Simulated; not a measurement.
# Simulated STM of Ni monolayer on Be(0001), started antiferromagnetic, part 2 of 3

What would an STM show on Ni monolayer on Be(0001), started antiferromagnetic at several biases?

Plane-wave DFT, PBE, built-in PAW (the session's first sound run).

So far. Step 2 (Relaxation): The work function of the upper face is 4.98 eV.

### Step 3. Band densities for the images

This step: plane-wave DFT, PBE, built-in PAW; Tersoff-Hamann images.

In the Tersoff-Hamann model the current follows the density of the states between the Fermi level and the bias, at the tip's place. That density is a faint tail, so the mesh is dense, empty bands are added and converged tightly, and narrow windows give the spectrum.

input.yaml

```yaml
crystal:
  lattice:
    - [4.58, 0.0, 0.0]
    - [1.145, 1.9831981747, 0.0]
    - [0.0, 0.0, 24.17686]
  atoms:
    - { symbol: Be, position: [0.0, 0.0, 0.3515758457] }
    - { symbol: Be, position: [0.5, 0.0, 0.3515758457] }
    - { symbol: Be, position: [0.33333333, 0.66666667, 0.4257879228] }
    - { symbol: Be, position: [0.83333333, 0.66666667, 0.4257879228] }
    - { symbol: Be, position: [6.4e-09, -6.4e-09, 0.5002727252] }
    - { symbol: Be, position: [0.499999986, 1.4e-08, 0.5002727305] }
    - { symbol: Be, position: [0.3333332803, 0.6666667197, 0.5750417373] }
    - { symbol: Be, position: [0.8333333757, 0.6666666243, 0.5750417394] }
    - { symbol: Ni, position: [4.0e-10, -4.0e-10, 0.6495568385], spin: 3.0 }
    - { symbol: Ni, position: [0.4999999921, 7.9e-09, 0.6495568346], spin: -3.0 }
magnetization:
  spin_polarized: true
kpoints:
  mp_grid: { grid: [18, 30, 1] }
hamiltonian:
  xc: pbe
scf:
  occupations: { method: fermi_dirac, width: 0.05 }
  convergence: { dr2_threshold: 1.0e-09 }
  n_extra_bands: 22
efield:
  axis: 3
  dipole_correction: true
  ramp_position: 0.97
  ramp_width: 0.06
output:
  band_densities:
    - { e_range: [-0.1, 0] }
    - { e_range: [-0.5, 0] }
    - { e_range: [-1.0, 0] }
    - { e_range: [0, 0.1] }
    - { e_range: [0, 0.5] }
    - { e_range: [0, 1.0] }
    - { e_range: [-2.0, -1.8] }
    - { e_range: [-1.8, -1.6] }
    - { e_range: [-1.6, -1.4] }
    - { e_range: [-1.4, -1.2] }
    - { e_range: [-1.2, -1.0] }
    - { e_range: [-1.0, -0.8] }
    - { e_range: [-0.8, -0.6] }
    - { e_range: [-0.6, -0.4] }
    - { e_range: [-0.4, -0.2] }
    - { e_range: [-0.2, 0.0] }
    - { e_range: [0.0, 0.2] }
    - { e_range: [0.2, 0.4] }
    - { e_range: [0.4, 0.6] }
    - { e_range: [0.6, 0.8] }
    - { e_range: [0.8, 1.0] }
    - { e_range: [1.0, 1.2] }
    - { e_range: [1.2, 1.4] }
    - { e_range: [1.4, 1.6] }
    - { e_range: [1.6, 1.8] }
    - { e_range: [1.8, 2.0] }
  band_residual_tolerance: 0.0001
  dos: { projected: true, e_range: [-5, 4] }
  write_potential: true
  write_density: true
  volumetric_format: npy
```

Launch:

```sh
dft run input.yaml --threads 4 --pin off --max-ram 6144MiB --backend cpu --events-out ev --progress --plain --runs-dir out
```

Numbers of over 12 decimals in the logs are rounded to 6 here.

The log of the run:

```text
Warning: crystal.symmetry: narrowed to the stabiliser of the k-point mesh — unitary ops 2 → 1; excluded 1 operation that carries a point of the 18×30×1 mesh (shift [0, 0, 0]) off the mesh (the run samples exactly the mesh kpoints.mp_grid names, as under crystal.symmetry.detect: false, and its converged state has the mesh's symmetry, not the crystal's; ε∞, the Born charges and the force constants of a linear response (`dielectric:` by the response, `phonons.method: dfpt`) are averaged over those of the crystal's operations that the state keeps within a tolerance, where `mesh_tensors`, `unaveraged_element` or `gamma_mean_max_change_ev_ang2` stands beside them; [rest of the remark cut]
[...]
Crystal: 10 atoms, lattice volume = 219.600 Å³
Basis set: ecut = 420 eV, 4315 PW (Γ)
Bands: 48, of which v1, the nominal top of the filled ones, is band 26 counted from 1 (25 counted from 0)
Symmetry: 1 space group operations
k-points: 272 of 540 (time reversal used)
[...]
Starting moments: Σ|m| = 6 μB on 2 of 10 sites
[...]
SCF iter   1: F=—  HF=-12420.791251 eV  |F-HF|=—  |Δ(HF+E_count)|=         —  Δρ=6.76e-2 (↑6.76e-2 ↓6.76e-2)  dr2=2.29e1  dr2_m=7.65e0  M=0.001 μB ∫|m|=1.290 μB  β_m=0.30  ethr=3.10e-3  p=0.000 e·Å  D=9.64e-7 V/Å  ΔV_dip=-0.00 eV  dr2_dipole=3.18e0  V_vac-E_F(+/−)=8.48/8.48 eV  ⟨swp⟩=10.5  Hψ=188748  notcnv=0  defer=4493
[...]
SCF iter  17: F=-12419.589964 eV  HF=-12419.589964 eV  |F-HF|=6.18e-10  |Δ(HF+E_count)|=  2.73e-11  Δρ=2.00e-7 (↑2.00e-7 ↓1.34e-7)  dr2=4.65e-10  dr2_m=4.43e-12  M=0.000 μB ∫|m|=0.000 μB  ethr=1.92e-12  p=0.014 e·Å  D=1.14e-2 V/Å  ΔV_dip=-0.28 eV  dr2_dipole=1.26e-10  V_vac-E_F(+/−)=4.98/5.26 eV  ⟨swp⟩=21.8  Hψ=185451  notcnv=0
SCF 1 converged in 17 iterations: F = -12419.589964 eV  dr2 = 4.65e-10
[...]
solved again in the potential of the output density, not every published eigenvalue holds within its bar: in spin ↑, 4750 eigenvalues moved, the lowest at band 0; the one that moved furthest (k=271, band 0), published at -102.252 eV, moved by -0.00023 eV, against a bar of 0.00012 eV; in spin ↓, 4756 eigenvalues moved, the lowest at band 0; the one that moved furthest (k=271, band 0), published at -102.252 eV, moved b [...]
[...]
WARN: The output density's exchange-correlation potential varies sharply where the density is thin. Do not read a vacuum level from v_tot or v_xc, or from such a field of the output density. On a cell that repeats whose density bears no net charge and no dipole along the vacuum's axis use v_es (v_loc + v_h of the components); under efield.dipole_correction with no amplitude use v_es + v_field, which holds any externa [...]
SCF converged after 17 iterations
Magnetization: 0.0000 μB (26.0000 up, 26.0000 down)
Absolute magnetization: 0.0000 μB (∫|ρ↑−ρ↓|, with the PAW one-centre terms)
[...]
Per-site moments (μB) at R_I (Å): [(-5.233060171828395e-7, 0.919351), (5.998560676206945e-7, 0.919351), (6.819145291345853e-8, 0.919351), (6.411694280581785e-8, 0.919351), (1.1726351867211791e-7, 0.921542), (3.529580038463579e-7, 0.921542), (1.5710252613321848e-7, 0.921786), (1.0502811036451803e-7, 0.921786), (5.307082691879655e-6, 0.921786), (6.646342754376158e-6, 0.921786)]
Free energy (F): -12419.589964 eV
[...]
Internal energy: -12419.549912 eV  (E = F + TS)
E sigma→0 (E₀):  -12419.569938 eV
Entropy (-TS):   -0.040052 eV (-4.005 meV/atom)
Fermi energy:    0.950518 eV
Dipole field:    D = 0.011438 V/Å  (p = 0.013881 e·Å, saw-weighted, corrected)
Work function:   Φ+ = 4.9803 eV   Φ− = 5.2568 eV
[...]
--- Band table (eV; the first three rows and the last of 544) ---
  k-point 0 ↑: bands = [... 22 lower, -0.2985, -0.0059, 0.3911, 0.4923, 0.4931, 1.2316, 1.8516, 3.6288, ... 18 higher]
  k-point 1 ↑: bands = [... 22 lower, -0.3552, -0.0301, 0.3782, 0.4868, 0.5682, 1.0405, 2.0341, 3.5975, ... 18 higher]
  k-point 2 ↑: bands = [... 22 lower, -0.4862, -0.0996, 0.2765, 0.4706, 0.7553, 0.7809, 2.3352, 3.5793, ... 18 higher]
  k-point 271 ↓: bands = [... 22 lower, 0.2657, 0.2657, 1.7679, 1.7679, 3.4650, 3.4650, 3.7320, 3.7320, ... 18 higher]
--- Band densities, each state counted as filled ---
  window                                       electrons  max residual (eV)  cut levels
  e_range: [-0.1, 0]                 0.262963 + 0.262963             1.0e-5           0
  e_range: [-0.5, 0]                 1.144444 + 1.144444             1.0e-5           0
  e_range: [-1, 0]                   2.892593 + 2.892593             1.0e-5           0
  e_range: [0, 0.1]                  0.222222 + 0.222222             2.7e-5           0
  e_range: [0, 0.5]                  0.905556 + 0.905556             3.1e-5           0
  e_range: [0, 1]                    1.433333 + 1.433333             5.0e-5           0
  e_range: [-2, -1.8]                0.764815 + 0.764815             5.1e-6           0
  e_range: [-1.8, -1.6]              0.725926 + 0.725926             5.1e-6           0
  e_range: [-1.6, -1.4]              0.751852 + 0.751852             5.0e-6           0
  e_range: [-1.4, -1.2]              0.609259 + 0.609259             5.0e-6           0
  e_range: [-1.2, -1]                0.725926 + 0.725926             5.0e-6           0
  e_range: [-1, -0.8]                0.820370 + 0.820370             5.0e-6           0
  e_range: [-0.8, -0.6]              0.674074 + 0.674074             5.1e-6           0
  e_range: [-0.6, -0.4]              0.494444 + 0.494444             5.1e-6           0
  e_range: [-0.4, -0.2]              0.374074 + 0.374074             5.0e-6           0
  e_range: [-0.2, 0]                 0.529630 + 0.529630             1.0e-5           0
  e_range: [0, 0.2]                  0.444444 + 0.444444             3.1e-5           0
  e_range: [0.2, 0.4]                0.238889 + 0.238889             3.0e-5           0
  e_range: [0.4, 0.6]                0.311111 + 0.311111             5.0e-5           0
  e_range: [0.6, 0.8]                0.255556 + 0.255556             4.9e-5           0
  e_range: [0.8, 1]                  0.183333 + 0.183333             4.5e-5           0
  e_range: [1, 1.2]                  0.174074 + 0.174074             4.9e-5           0
  e_range: [1.2, 1.4]                0.181481 + 0.181481             4.9e-5           0
  e_range: [1.4, 1.6]                0.162963 + 0.162963             3.8e-5           0
  e_range: [1.6, 1.8]                0.166667 + 0.166667             3.5e-5           0
  e_range: [1.8, 2]                  0.211111 + 0.211111             4.8e-5           0
```

Elapsed: 14 min, on 4 threads of Arm Neoverse V1, shared host; peak memory 5.4 GiB.

The column dr2 measures how far the density is from self-consistency, as an energy; F and HF (Harris–Foulkes) agree once it is small.

This step gave:

```yaml
energy_at_zero_smearing: -12419.5699 eV
work_function_upper_face: 4.980 eV
work_function_lower_face: 5.257 eV
dipole_along_the_normal: 0.01388 e·Å
decay_constant_at_minus_0p1_v: 1.132 Å⁻¹
decay_constant_at_minus_0p5_v: 1.145 Å⁻¹
decay_constant_at_minus_1_v: 1.169 Å⁻¹
decay_constant_at_plus_0p1_v: 1.122 Å⁻¹
decay_constant_at_plus_0p5_v: 1.123 Å⁻¹
decay_constant_at_plus_1_v: 1.124 Å⁻¹
step_between_the_vacuum_levels: -0.2765 eV
```

Tip height over the top atom over a1 and a2. Constant current at the density 7.164e-04 e/Å^3, sample bias +0.5 V, tip polarisation 0.4 along the up spin.

Ten even steps from '0' (2.482 Å) to '9' (2.531 Å):
```
9963124799631247
8863113688631136
7863102578631025
5653101356531013
4543100245431002
2332100123321001
1222100012221000
1111111111111111
1100122211001222
2100123321001233
4200134542001345
5310135653101356
7520136775201367
8631136886311368
9742136997421369
9852125898521258
```
Columns: a1 from 0 to 0.938; rows upwards: a2 from 0 to 0.938.

Tip height over the top atom over a1 and a2. Constant current at the density 1.625e-03 e/Å^3, sample bias +1 V, tip polarisation 0.4 along the up spin.

Ten even steps from '0' (2.486 Å) to '9' (2.522 Å):
```
9963125899631258
8863113688631136
7863102578631025
6663101366631013
4553100245531002
3443100134431001
1232100012321000
1121111111211111
1111122211111222
3111133331111333
4211235542112355
6421245664212456
7531246875312468
8641146886411468
9852136998521369
9863135898631358
```
Columns: a1 from 0 to 0.938; rows upwards: a2 from 0 to 0.938.

Tip height over the top atom over a1 and a2. Constant current at the density 1.145e-04 e/Å^3, sample bias -0.1 V, tip polarisation 0.4 along the up spin.

Ten even steps from '0' (2.473 Å) to '9' (2.545 Å):
```
9963125899631258
8863113688631136
7763102577631025
5653101356531013
4543100245431002
2332100123321001
1121100011211000
0011111100111111
1000122210001222
2000133320001333
4200135542001355
5310146653101466
7520146875201468
8631147986311479
9842136998421369
9852126998521269
```
Columns: a1 from 0 to 0.938; rows upwards: a2 from 0 to 0.938.

Tip height over the top atom over a1 and a2. Constant current at the density 3.724e-04 e/Å^3, sample bias -1 V.

Ten even steps from '0' (2.45 Å) to '9' (2.55 Å):
```
9975346899753468
9975345799753457
8875435688754356
6765434567654345
5555434455554344
4444433444444334
3333344333333443
3112344431123444
3101245431012454
4100245541002455
5300146653001466
6410146764101467
8520147885201478
9741147997411479
9853247998532479
9964346999643469
```
Columns: a1 from 0 to 0.938; rows upwards: a2 from 0 to 0.938.

Density over a1 and a2. Constant height 4 Å over the top atom, sample bias +1 V.

Ten even steps from '0' (6.33 × 1e-5 e/Å³) to '9' (6.35 × 1e-5 e/Å³):
```
9862124798621247
8863113688631136
7753112577531125
5642112356421123
3432112234321122
2221011122210111
1110001111100011
1000001110000011
1000001210000012
2000012220000122
3100013431000134
5310024553100245
7420025774200257
8631126886311268
9741126897411268
9852125898521258
```
Columns: a1 from 0 to 0.938; rows upwards: a2 from 0 to 0.938.

The local density of states 4 A over the top atom by energy, zero at the Fermi level; values in e/(Å³ eV):

| energy (eV) | mean over the cell | over the first top atom | over the second top atom | over Ni (atom 9) | over Be (atom 7) |
| --- | --- | --- | --- | --- | --- |
| -1.90 | 3.6e-5 | 3.6e-5 | 3.6e-5 | 3.6e-5 | 3.6e-5 |
| -1.70 | 3.9e-5 | 3.9e-5 | 3.9e-5 | 3.9e-5 | 3.9e-5 |
| -1.50 | 4.2e-5 | 4.2e-5 | 4.2e-5 | 4.2e-5 | 4.2e-5 |
| -1.30 | 3.9e-5 | 3.9e-5 | 3.9e-5 | 3.9e-5 | 3.9e-5 |
| -1.10 | 1.6e-6 | 1.6e-6 | 1.6e-6 | 1.6e-6 | 1.7e-6 |
| -0.90 | 1.5e-6 | 1.5e-6 | 1.5e-6 | 1.5e-6 | 1.6e-6 |
| -0.70 | 1.5e-6 | 1.5e-6 | 1.5e-6 | 1.5e-6 | 1.7e-6 |
| -0.50 | 2.6e-6 | 2.7e-6 | 2.7e-6 | 2.7e-6 | 2.7e-6 |
| -0.30 | 1.5e-5 | 1.5e-5 | 1.5e-5 | 1.5e-5 | 1.5e-5 |
| -0.10 | 3.5e-5 | 3.6e-5 | 3.6e-5 | 3.6e-5 | 3.5e-5 |
| -0.05 | 4.2e-5 | 4.3e-5 | 4.3e-5 | 4.3e-5 | 4.2e-5 |
| 0.05 | 3.7e-5 | 3.7e-5 | 3.7e-5 | 3.7e-5 | 3.7e-5 |
| 0.10 | 4.3e-5 | 4.3e-5 | 4.3e-5 | 4.3e-5 | 4.3e-5 |
| 0.30 | 5.9e-5 | 6.0e-5 | 6.0e-5 | 6.0e-5 | 5.9e-5 |
| 0.50 | 7.2e-5 | 7.2e-5 | 7.2e-5 | 7.2e-5 | 7.2e-5 |
| 0.70 | 6.6e-5 | 6.6e-5 | 6.6e-5 | 6.6e-5 | 6.6e-5 |
| 0.90 | 7.7e-5 | 7.7e-5 | 7.7e-5 | 7.7e-5 | 7.6e-5 |
| 1.10 | 7.3e-5 | 7.3e-5 | 7.3e-5 | 7.3e-5 | 7.3e-5 |
| 1.30 | 7.6e-5 | 7.6e-5 | 7.6e-5 | 7.6e-5 | 7.6e-5 |
| 1.50 | 7.1e-5 | 7.1e-5 | 7.1e-5 | 7.1e-5 | 7.0e-5 |
| 1.70 | 6.5e-5 | 6.5e-5 | 6.5e-5 | 6.5e-5 | 6.5e-5 |
| 1.90 | 8.3e-5 | 8.3e-5 | 8.3e-5 | 8.3e-5 | 8.3e-5 |

The spin polarisation of the vacuum states at 4 A by energy, zero at the Fermi level:

| energy (eV) | mean over the cell | over the first top atom | over the second top atom | over Ni (atom 9) | over Be (atom 7) |
| --- | --- | --- | --- | --- | --- |
| -1.90 | 1.5e-6 | 1.8e-6 | 1.1e-6 | 1.8e-6 | 1.3e-6 |
| -1.70 | -4.7e-6 | -4.8e-6 | -4.6e-6 | -4.8e-6 | -4.6e-6 |
| -1.50 | -1.7e-6 | -1.6e-6 | -2.0e-6 | -1.6e-6 | -1.8e-6 |
| -1.30 | -1.4e-6 | -1.5e-6 | -1.4e-6 | -1.5e-6 | -1.3e-6 |
| -1.10 | 2.2e-8 | -4.8e-7 | 8.2e-7 | -4.8e-7 | -3.5e-8 |
| -0.90 | -2.4e-6 | -4.5e-6 | 1.0e-7 | -4.5e-6 | -1.6e-6 |
| -0.70 | 9.3e-7 | -3.2e-6 | 5.2e-6 | -3.2e-6 | -3.1e-7 |
| -0.50 | 2.8e-7 | 1.5e-6 | -1.0e-6 | 1.5e-6 | -3.1e-8 |
| -0.30 | 9.1e-7 | 7.2e-7 | 8.5e-7 | 7.2e-7 | 7.2e-7 |
| -0.10 | 1.6e-7 | 2.5e-7 | -8.1e-8 | 2.5e-7 | 1.2e-7 |
| -0.05 | 1.1e-7 | 3.1e-7 | -1.8e-7 | 3.1e-7 | 7.2e-8 |
| 0.05 | -8.7e-7 | -7.6e-7 | -1.3e-6 | -7.6e-7 | -9.1e-7 |
| 0.10 | -1.5e-7 | -3.4e-7 | -6.3e-8 | -3.4e-7 | -8.2e-8 |
| 0.30 | 1.8e-6 | 1.4e-6 | 2.7e-6 | 1.4e-6 | 1.9e-6 |
| 0.50 | 4.7e-7 | 1.8e-7 | 9.6e-7 | 1.8e-7 | 5.4e-7 |
| 0.70 | 3.7e-7 | -2.3e-7 | 1.4e-6 | -2.3e-7 | 6.2e-7 |
| 0.90 | 6.3e-7 | -2.7e-7 | 1.9e-6 | -2.7e-7 | 4.7e-7 |
| 1.10 | 4.1e-7 | -1.3e-6 | 1.3e-6 | -1.3e-6 | 8.2e-7 |
| 1.30 | 1.1e-7 | -2.0e-7 | 2.4e-7 | -2.0e-7 | -3.5e-7 |
| 1.50 | 2.8e-7 | -9.8e-7 | 1.4e-6 | -9.8e-7 | 5.7e-7 |
| 1.70 | -7.8e-7 | -3.2e-6 | 8.9e-7 | -3.2e-6 | 2.5e-8 |
| 1.90 | -4.4e-7 | -8.4e-7 | -1.6e-6 | -8.4e-7 | -3.7e-7 |

States from 0 to 0.1 eV. Planar mean of the window's density against height over the top atom:

| height over the top atom (Å) | planar mean of the window's density (e/Å³) |
| --- | --- |
| 1.50 | 7.4e-4 |
| 1.75 | 4.5e-4 |
| 2.00 | 2.7e-4 |
| 2.25 | 1.6e-4 |
| 2.50 | 9.6e-5 |
| 2.75 | 5.7e-5 |
| 3.00 | 3.3e-5 |
| 3.25 | 1.9e-5 |
| 3.50 | 1.1e-5 |
| 3.75 | 6.5e-6 |
| 4.00 | 3.7e-6 |
| 4.25 | 2.1e-6 |
| 4.50 | 1.2e-6 |
| 4.75 | 6.7e-7 |
| 5.00 | 3.8e-7 |
| 5.25 | 2.1e-7 |
| 5.50 | 1.2e-7 |
| 5.75 | 6.5e-8 |
| 6.00 | 3.6e-8 |
| 6.25 | 2.0e-8 |
| 6.50 | 1.1e-8 |
| 6.75 | 6.3e-9 |

Projected DOS per atom over height of the atomic layer and energy from the Fermi level. Layers: Be2 Be2 Be2 Be2 Ni2 from below.

Ten even steps from '0' (0.01 states/eV) to '9' (2.97 states/eV), each cell a mean:
```
00000
00000
00000
00000
00000
00000
00000
00001
00001
00004
00004
00008
00008
00007
00009
00008
00006
00005
00005
00004
00003
00002
```
Columns: height of the atomic layer (Å) from 8.5 to 15.7; rows upwards: energy from the Fermi level (eV) from -4.97 to 3.92.

Band density in the ca plane at fractional y = 0.000, with atoms of Be and Ni within 0.2 Å of it.

Ten steps, logarithmic in the rise over the least value, from '0' (0.00 Å⁻³) to '9' (0.38 Å⁻³), each cell a mean:
```
00111011111111111221102587421000000000000000
00111001111111111111100244110000000000000000
00111000110011110111100011000000000000000000
00111000110011111111100122100000000000000000
00111001111001111121101476310000000000000000
00111011111001012221102698521000000000000000
00111011111111111221102588421000000000000000
00111001111111111111100254110000000000000000
00111000110011111111100011000000000000000000
00111000110011111111100122100000000000000000
00111001111001111121101376210000000000000000
00111011111001012221102699521000000000000000
```
Columns run along c (16.0 Å, from fractional 0.28 to 0.94 of the cell), rows up along a (4.6 Å). Atoms in or near the plane, at fractional coordinates: Be at (0.35, 0.00), Be at (0.35, 0.50), Be at (0.50, 0.00), Be at (0.50, 0.50), Ni at (0.65, 0.00), Ni at (0.65, 0.50).

Band density in the ca plane at fractional y = 0.000, with atoms of Be and Ni within 0.2 Å of it.

Ten steps, logarithmic in the rise over the least value, from '0' (0.0 Å⁻³) to '9' (1.7 Å⁻³), each cell a mean:
```
00111111111111011111002587420000000000000000
00111111111111111111000244110000000000000000
00111101110001100111100011000000000000000000
00111101111001111111000122100000000000000000
00111111111111111111001476310000000000000000
00111011111111011211002799521000000000000000
00111111111111011111002588420000000000000000
00111111111111111111000244210000000000000000
00111101110001111111100011000000000000000000
00111101111001111111000122100000000000000000
00111111111111111111001476310000000000000000
00111011111111011211002799521000000000000000
```
Columns run along c (16.0 Å, from fractional 0.28 to 0.94 of the cell), rows up along a (4.6 Å). Atoms in or near the plane, at fractional coordinates: Be at (0.35, 0.00), Be at (0.35, 0.50), Be at (0.50, 0.00), Be at (0.50, 0.50), Ni at (0.65, 0.00), Ni at (0.65, 0.50).

Band density in the ca plane at fractional y = 0.000, with atoms of Be and Ni within 0.2 Å of it.

Ten steps, logarithmic in the rise over the least value, from '0' (0.0 Å⁻³) to '9' (5.2 Å⁻³), each cell a mean:
```
00010000111000001110002688410000000000000000
00011000000000000000001333210000000000000000
00011000000000000000000011000000000000000000
00011000000000000000000122100000000000000000
00011000110000000110001566310000000000000000
00010000111000001110002799510000000000000000
00010000111000001110002688410000000000000000
00011000000000000000001344210000000000000000
00011000000000000000000011000000000000000000
00011000000000000000000122100000000000000000
00011000110000000110001466310000000000000000
00010001111000001110002799510000000000000000
```
Columns run along c (16.0 Å, from fractional 0.28 to 0.94 of the cell), rows up along a (4.6 Å). Atoms in or near the plane, at fractional coordinates: Be at (0.35, 0.00), Be at (0.35, 0.50), Be at (0.50, 0.00), Be at (0.50, 0.50), Ni at (0.65, 0.00), Ni at (0.65, 0.50).

By hand: a state at energy E under a flat barrier decays with κ = 0.512 √(barrier in eV) Å⁻¹. For the window at +0.1 V the mean barrier is 4.98 − (+0.05) = 4.93 eV, so κ = 1.14 Å⁻¹ for states at the zone centre; the fit gives 1.12 Å⁻¹. The two agree.

Over the biases and setpoints the corrugation runs from 0.0019 to 0.11 Å.

(Continued in part 3 of 3.)

[Logs are printed without paths, hosts, clocks, repeated set-up lines and the standing remarks that a program may print on its own settings, such as how far it seeks lower states.]

[Hosts, paths, dates, database ids (printed as entryN), source tags and the programs' standing remarks are cut or masked in the printed files.]
